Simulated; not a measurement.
Computed results, one entry a study.

**1T-CaClI monolayer in a perpendicular field**

The cell holds 3 atoms: 1 I, 1 Ca and 1 Cl. Cell: a = 4.254 Å, b = 4.254 Å, c = 21.198 Å, α = 90.0°, β = 90.0°, γ = 120.0°. Vacuum lies along c.

| Item | Value |
| --- | --- |
| method | plane-wave DFT, PBE-D3(BJ), built-in PAW (and 3 further levels or steps) |
| program | unnamed code |
| settings of one run | cutoff 420 eV, 12×12×1 k-mesh, smearing width 0.02585 eV, 1 layers, stack 1T-CaClI monolayer |
| cost | 11 runs, 13 min in all on 2 threads of Arm Neoverse N1, shared host (the runs of this entry) |
| notes | The program’s warnings: xc potential rough in thin density. Semilocal functionals give gaps that are too small, and excitons are not included. The field series itself is without spin-orbit coupling. |
| gap without field | 3.88 eV |
| ionisation energy, upper face | 6.18 eV |
| electron affinity, upper face | 2.30 eV |
| step between the vacuum levels | -0.429 eV |
| equivalent conductor thickness, atoms held | 4.42 Å |
| largest split over 2k that stays linear in k at 0 V/Å | 0.133 eV Å |
| largest split over 2k that stays linear in k at 0.2 V/Å | 0.151 eV Å |

The induced dipole equals that of a perfect conductor 4.42 Å thick, while the outer atoms lie 3.20 Å apart; an out-of-plane ε follows only once a thickness t is chosen, by 1 − 1/ε = 4.42 Å / t. The two faces differ: the vacuum level above lies 0.43 eV lower than the one below.

[Hosts, paths, dates, database ids (printed as entryN), source tags and the programs' standing remarks are cut or masked in the printed files.]

[Maps of the electrostatic potential energy from the program leave out the sawtooth potential of an applied field or a dipole correction, so their vacuum need not be flat; planar profiles and work functions include it.]
